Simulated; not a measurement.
# Dielectric response of LiBr (001) films, part 5 of 5

Wanted: ε of rocksalt LiBr (001) by finite fields on slabs, and the band edges against the vacuum where run.

Plane-wave DFT, PBE, built-in PAW (set soft_1); PAW set soft_1 (the session's first sound run).

So far, gap on the k-mesh (eV): step 2 (relaxation, 6 atoms, units 3) 4.82; step 21 (single point, 16 atoms, units 8, field 0.05 V/Å) 4.69; step 22 (single point, 16 atoms, units 8, field -0.05 V/Å) 4.69; step 24 (field on, atoms free, 16 atoms, units 8, field 0.05 V/Å) 4.86; step 25 (relaxing in the field, 16 atoms, units 8, field -0.05 V/Å) 4.86.

## (28) Static ε from the series

This step: plane-wave DFT, PBE, built-in PAW (set soft_1); permittivity from the thickness series, atoms relaxed; PAW set soft_1.

The same fit for the relaxed films. The nearer its slope lies to 1, the more ε hangs on small errors.

Numbers from this step:

* slope: 0.9284
* intercept of the fit: 2.930 Å
* ε of the interior: 13.96

Equivalent conductor thickness against distance between the outer atoms:

| distance between the outer atoms (Å) | equivalent conductor thickness (Å) |
| --- | --- |
| 5.62 | 8.18 |
| 11.17 | 13.2 |
| 19.46 | 21.0 |

By hand, from the thinnest and the thickest film: slope = (21.022 − 8.183) / (19.464 − 5.623) = 0.928, so ε = 1/(1 − 0.928) = 13.8. One nm of such a film has the capacitance of 3.9/13.8 = 0.28 nm of SiO₂ (its equivalent oxide thickness).

## (29) The bulk crystal

This step: plane-wave DFT, PBE, built-in PAW (set soft_1); PAW set soft_1.

System of this step: rocksalt LiBr. The structure is cubic, space group Fm-3m (No. 225). Conventional cell: a = 5.500 Å, b = 5.500 Å, c = 5.500 Å, α = 90.00°, β = 90.00°, γ = 90.00°. Nearest to Li lie 6 Br at 2.75 Å. Nearest to Br lie 6 Li at 2.75 Å. Farther neighbours and most contacts between anions are not listed.

Band edges are better read in the bulk than in a thin slab, where confinement and surface states shift them. The bulk run gives them against its mean potential.

Contents of input.yaml:

```yaml
crystal:
  lattice:
    - [0.0, 2.75, 2.75]
    - [2.75, 0.0, 2.75]
    - [2.75, 2.75, 0.0]
  atoms:
    - { symbol: Li, position: [0.0, 0.0, 0.0] }
    - { symbol: Br, position: [0.5, 0.5, 0.5] }
kpoints:
  mp_grid: { grid: [10, 10, 10] }
  band_path: { path: [VBM, CBM], npoints: 1 }
hamiltonian:
  xc: pbe
  pseudopotentials: { kind: paw, paw: { folder: soft_1 } }
scf:
  occupations: { method: fixed }
  convergence: { dr2_threshold: 1.0e-09 }
output:
  eigenvalues: true
checkpoint:
  write: bulk.run
  compress: false
  write_wavefunctions: false
```

On the command line:

```bash
$ dft run input.yaml --threads 4 --pin off --max-ram 8192MiB --backend cpu --events-out ev --progress --plain --runs-dir out
```

Numbers of over 12 decimals in the logs are rounded to 6 here.

Output:

```text
[...]
Crystal: 2 atoms, lattice volume = 41.594 Å³
Basis set: ecut = 420 eV, 869 PW (Γ)
Bands: 9, of which v1, the nominal top of the filled ones, is band 5 counted from 1 (4 counted from 0)
Symmetry: 48 space group operations
[...]
k-points: 47 of 1000
[...]
SCF iter   1: F=—  HF=-2990.973928 eV  |F-HF|=—  |Δ(HF+E_count)|=         —  Δρ=2.40e-2  dr2=1.72e-1  ethr=3.10e-3  ⟨swp⟩=4.5  Hψ=2341  notcnv=0  defer=52
[...]
SCF iter   7: F=-2990.973572 eV  HF=-2990.973572 eV  |F-HF|=5.96e-11  |Δ(HF+E_count)|=   4.49e-9  Δρ=6.65e-7  dr2=2.02e-10  ethr=1.00e-11  ⟨swp⟩=4.8  Hψ=1752  notcnv=0
SCF 1 converged in 7 iterations: F = -2990.973572 eV  dr2 = 2.02e-10
[...]
SCF converged after 7 iterations
Free energy (F): -2990.973572 eV
[...]
Internal energy: -2990.973572 eV  (E = F + TS)
E sigma→0 (E₀):  -2990.973572 eV
Fermi energy:    2.058385 eV
[...]
--- Band table (eV; the first three rows and the last of 47) ---
[...]
```

Wall time 0.8 s (4 threads of Arm Neoverse V1, shared host); peak memory 0.27 GiB.

This step gave:

```
gap on the k-mesh                  : 4.938 eV
gap along the path                 : 4.936 eV
smallest direct gap along the path : 4.942 eV
gap, the smaller of path and mesh  : 4.936 eV
```

The gap is 4.94 eV.

## (30) Band edges against the vacuum, levels PBE

This step: plane-wave DFT, PBE, built-in PAW (set soft_1); band edges against the vacuum, bulk levels by PBE; PAW set soft_1.

System of this step: LiBr (001), 8 units. The cell holds 16 atoms: 8 Li and 8 Br. Cell: a = 3.889 Å, b = 3.889 Å, c = 37.250 Å, α = 90.0°, β = 90.0°, γ = 90.0°. It derives from LiBr (rocksalt LiBr). Vacuum lies along c.

The averaged potential in the middle of the thickest slab ties the bulk's levels to the vacuum level.

Contents of align.yaml:

```yaml
surface:
  bulk: { run: bulk.run }
  slab: { run: end8.run, axis: 3 }
  face: plus
  period: 2.75
```

On the command line:

```bash
$ dft align-bands align.yaml -- --threads 4 --pin off
```

Output:

```text
plus face
ionisation energy 6.546 eV
electron affinity 1.610 eV
  bulk: levels by pbe on the potential of pbe; from 17.25 to 20.00 Å its average varies by 0.0842 eV and climbs by -0.0000; the bulk's density to 0.90 % (its layers are strained against the bulk's: take a thicker slab or side, or run the bulk at their strain)
  vacuum: slopes by 0.0000 eV/Å; line-up 6.9708 eV
  the slab's own level stands -0.072 eV from the bulk's
  of the slab's run: its band edges are its mesh's, and a band can turn off it. A run with kpoints.band_path: { path: [VBM, CBM], npoints: 1 } finds the zone's; the potential's macroscopic average varies by 0.0842 eV from 17.250 to 20.000 Å, more than 0.03 eV: the crystal is too thin there to have an interior, or the window reaches out of it, or the period is not the layers'
```

Wall time 0.05 s (4 threads).

This step gave:

```yaml
ionisation_energy: 6.546 eV
electron_affinity: 1.610 eV
slab_level_shift: -0.07182 eV
```

Check by hand: ionisation energy less affinity, 6.55 − (1.61) = 4.94 eV, is the bulk gap at this level.

The program warns that the averaged potential varies by 0.08 eV in the slab's middle, which these edges carry as an error.

## (31) The bulk with HSE06, k-mesh 6×6×6

This step: plane-wave DFT, HSE06, built-in PAW (set soft_1); PAW set soft_1.

System of this step: rocksalt LiBr. The structure is cubic, space group Fm-3m (No. 225). Conventional cell: a = 5.500 Å, b = 5.500 Å, c = 5.500 Å, α = 90.00°, β = 90.00°, γ = 90.00°. Li has 6 Br at 2.75 Å nearest. Nearest to Br lie 6 Li at 2.75 Å. Farther neighbours and most contacts between anions are not listed.

A hybrid functional removes part of the gap error, and is affordable in the small bulk cell.

input.yaml, the sections that differ from step 29:

```yaml
kpoints:
  mp_grid: { grid: [6, 6, 6] }
hamiltonian:
  xc: hse06
  pseudopotentials: { kind: paw, paw: { folder: soft_1 } }
scf:
  occupations: { method: fixed }
  convergence: { dr2_threshold: 1.0e-08 }
checkpoint:
  write: bulk-hse.run
  compress: false
  write_wavefunctions: false
# crystal, output: as in step 29
```

On the command line:

```bash
$ dft run input.yaml --threads 4 --pin off --max-ram 8192MiB --backend cpu --events-out ev --progress --plain --runs-dir out
```

Output:

```text
[...]
davidson cushion auto → on  (no smearing: the cushion is to keep the highest requested band from converging to the state above it; pin scf.eigensolver.cushion to override)
Crystal: 2 atoms, lattice volume = 41.594 Å³
Basis set: ecut = 420 eV, 869 PW (Γ)
Bands: 9, of which v1, the nominal top of the filled ones, is band 5 counted from 1 (4 counted from 0)
Symmetry: 48 space group operations
[...]
k-points: 16 of 216
[...]
SCF iter   1: F=—  HF=-2990.968106 eV  |F-HF|=—  |Δ(HF+E_count)|=         —  Δρ=2.43e-2  dr2=1.87e-1  ethr=1.00e-1  ⟨swp⟩=5.4  Hψ=550  notcnv=0
[...]
SCF iter   3: F=-2990.967421 eV  HF=-2990.967190 eV  |F-HF|=2.31e-4  |Δ(HF+E_count)|=   6.11e-3  Δρ=2.05e-3  dr2=1.19e-3  ethr=1.15e-5  ⟨swp⟩=2.2  Hψ=768  notcnv=0
SCF 1 stopped early in 3 iterations: F = -2990.967421 eV  dr2 = 1.19e-3
[...]
Exchange kernel: α = 0.2500, screened, ω = 0.2079 Å⁻¹, Wigner–Seitz truncation, v(0) = 1046.4867 eV·Å³, q-mesh 6×6×6, nearest image of the exchange supercell L = 23.33 Å, pair-density grid 15×15×15, without the augmentation charges, whose exchange is taken in its separable form by FFT convolution over the k-point mesh (sized by the pseudopotential files, 24×24×24 at the most), smooth part of the exact exchange by density-matrix convolution
Frozen-core exchange: fock
SCF iter   1: F=—  HF=-2993.050555 eV  |F-HF|=—  |Δ(HF+E_count)|=         —  Δρ=4.16e-3  dr2=4.36e-3  ethr=1.19e-4  ⟨swp⟩=4.6  Hψ=563  notcnv=0
[...]
SCF iter   5: F=-2993.052381 eV  HF=-2993.052381 eV  |F-HF|=2.31e-7  |Δ(HF+E_count)|=   1.50e-5  Δρ=2.70e-5  dr2=6.05e-7  ethr=2.96e-9  ⟨swp⟩=4.1  Hψ=566  notcnv=0
SCF 2 stopped early in 5 iterations: F = -2993.052381 eV  dr2 = 6.05e-7
hybrid outer 1: dexx = +1.933e-3 eV, tail = 5.23e-6 eV
[...]
Frozen-core exchange: fock
SCF iter   1: F=—  HF=-2993.052498 eV  |F-HF|=—  |Δ(HF+E_count)|=         —  Δρ=1.69e-5  dr2=4.79e-8  ethr=2.61e-7  ⟨swp⟩=3.0  Hψ=376  notcnv=0
[...]
SCF iter   3: F=-2993.052498 eV  HF=-2993.052498 eV  |F-HF|=4.50e-9  |Δ(HF+E_count)|=   1.99e-9  Δρ=4.17e-6  dr2=7.49e-9  ethr=8.45e-11  ⟨swp⟩=3.0  Hψ=461  notcnv=0
SCF 3 converged in 3 iterations: F = -2993.052498 eV  dr2 = 7.49e-9
hybrid outer 2: dexx = +4.989e-8 eV, tail = 1.69e-8 eV, Δε = 1.44e-3 eV (about 8.47e-5 eV left of the loop's levels)
hybrid SCF converged: 2 outer / 8 inner (+3 warm-up), last move |dexx| = 4.99e-8 eV, tail = 1.69e-8 eV
[...]
Free energy (F): -2993.052498 eV
Frozen-core exchange: fock
[...]
Internal energy: -2993.052498 eV  (E = F + TS)
E sigma→0 (E₀):  -2993.052498 eV
Fermi energy:    1.236310 eV
[...]
--- Band table (eV; the first three rows and the last of 16) ---
[...]
```

The job ended after 4.3 s (4 threads; peak memory 0.98 GiB).

Numbers from this step:

| Item | Value |
| --- | --- |
| gap on the k-mesh | 6.155 eV |

The gap is 6.16 eV.

## (32) Band edges against the vacuum, levels HSE06

This step: plane-wave DFT, PBE, built-in PAW (set soft_1); band edges against the vacuum, bulk levels by HSE06; PAW set soft_1.

System of this step: LiBr (001), 8 units. The cell holds 16 atoms: 8 Li and 8 Br. Its edges and angles: a = 3.889 Å, b = 3.889 Å, c = 37.250 Å, α = 90.0°, β = 90.0°, γ = 90.0°. It derives from LiBr (rocksalt LiBr). Vacuum lies along c.

The same line-up with the hybrid's levels.

Contents of align.yaml:

```yaml
surface:
  bulk: { run: bulk.run, levels_from: { run: bulk-hse.run } }
  slab: { run: end8.run, axis: 3 }
  face: plus
  period: 2.75
```

On the command line:

```bash
$ dft align-bands align.yaml -- --threads 4 --pin off
```

Output:

```text
plus face
ionisation energy 7.370 eV
electron affinity 1.215 eV
  bulk: levels by hse06 on the potential of pbe; from 17.25 to 20.00 Å its average varies by 0.0842 eV and climbs by -0.0000; the bulk's density to 0.90 % (its layers are strained against the bulk's: take a thicker slab or side, or run the bulk at their strain)
  vacuum: slopes by 0.0000 eV/Å; line-up 6.9708 eV
  of the bulk's run: of the levels' run: its band edges are its mesh's, and a band can turn off it. A run with kpoints.band_path: { path: [VBM, CBM], npoints: 1 } finds the zone's; its band edges are of a coarser mesh than the slab's or the interface's, whose density can shift them: a run under levels_from is taken as it is
[...]
```

It took 0.08 s on 4 threads.

This step gave:

```
ionisation energy : 7.370 eV
electron affinity : 1.215 eV
```

Check by hand: ionisation energy less affinity, 7.37 − (1.21) = 6.16 eV, is the bulk gap at this level.

The program warns that the averaged potential varies by 0.08 eV in the slab's middle, which these edges carry as an error.

## (33) The same run with other settings

This step: plane-wave DFT, PBE, built-in PAW.

System of this step: LiBr (001), 3 units. The cell holds 6 atoms: 3 Li and 3 Br. Cell: a = 3.889 Å, b = 3.889 Å, c = 23.500 Å, α = 90.0°, β = 90.0°, γ = 90.0°. It derives from LiBr (rocksalt LiBr). Vacuum lies along c.

An input spoilt on purpose, to show how the run answers: it repeats the earlier run at 0.05 V/Å, 3 units with efield.axis from 3 to 0, and scf.max_iter set to 100.

Contents of input.yaml:

```yaml
crystal:
  lattice:
    - [3.8890873, 0.0, 0.0]
    - [0.0, 3.8890873, 0.0]
    - [0.0, 0.0, 23.5]
  atoms:
    - { symbol: Li, position: [0.5, 0.5, 0.3890275813] }
    - { symbol: Br, position: [0.0, 0.0, 0.3803726073] }
    - { symbol: Li, position: [0.0, 0.0, 0.4999999653] }
    - { symbol: Br, position: [0.5, 0.5, 0.5000000067] }
    - { symbol: Li, position: [0.5, 0.5, 0.6109724252] }
    - { symbol: Br, position: [0.0, 0.0, 0.6196274141] }
kpoints:
  mp_grid: { grid: [8, 8, 1] }
hamiltonian:
  xc: pbe
  pseudopotentials: { kind: paw, paw: { folder: soft_1 } }
scf:
  occupations: { method: fixed }
  convergence: { dr2_threshold: 1.0e-10 }
  max_iter: 100
efield:
  axis: 0
  dipole_correction: true
  ramp_position: 0.97
  ramp_width: 0.06
  amplitude: 0.05
output:
  write_potential: true
  write_density: true
  volumetric_format: npy
```

On the command line:

```bash
$ dft run input.yaml --threads 4 --pin off --max-ram 8192MiB --backend cpu --events-out ev --progress --plain --runs-dir out
```

Output:

```text
Error: invalid value for `efield.axis`: must be in [1, 3]; got 0
```

The job ended after 0.02 s (4 threads; peak memory 0.031 GiB).

The program refused the input before any cycle.

The program's message: “Error: invalid value for `efield.axis`: must be in [1, 3]; got 0”

The fault put into the input: an axis of 0, outside the range 1 to 3.

## (34) Results

- electronic ε from the thickness series: 3.39
- static ε from the thickness series: 14.0
- local electronic ε, middle of 8 units: 3.42
- ionisation energy, levels by PBE: 6.55 eV
- electron affinity, levels by PBE: 1.61 eV
- ionisation energy, levels by HSE06: 7.37 eV
- electron affinity, levels by HSE06: 1.21 eV

The films give an electronic ε of 3.39 and a static ε of 14.0. The slope of the series and the field inside the thickest film give 3.39 and 3.42, in agreement. Ions raise ε from 3.39 to 14.0. The field inside the thickest relaxed film gives 18.3 instead, so the static ε is not settled: the relaxed surfaces still change with thickness. HSE06 levels deepen the valence edge by 0.82 eV on the same PBE surface dipole. The alignment warns that the averaged potential still varies by 0.08 eV in the slab's middle, which the band edges carry as an error. The in-plane lattice constants are held at typed bulk values. Semilocal functionals tend to overestimate the electronic ε a little.

[Logs are printed without paths, hosts, clocks, repeated set-up lines and the standing remarks that a program may print on its own settings, such as how far it seeks lower states.]

[Hosts, paths, dates, database ids (printed as entryN), source tags and the programs' standing remarks are cut or masked in the printed files.]

[Maps of the electrostatic potential energy from the program leave out the sawtooth potential of an applied field or a dipole correction, so their vacuum need not be flat; planar profiles and work functions include it.]
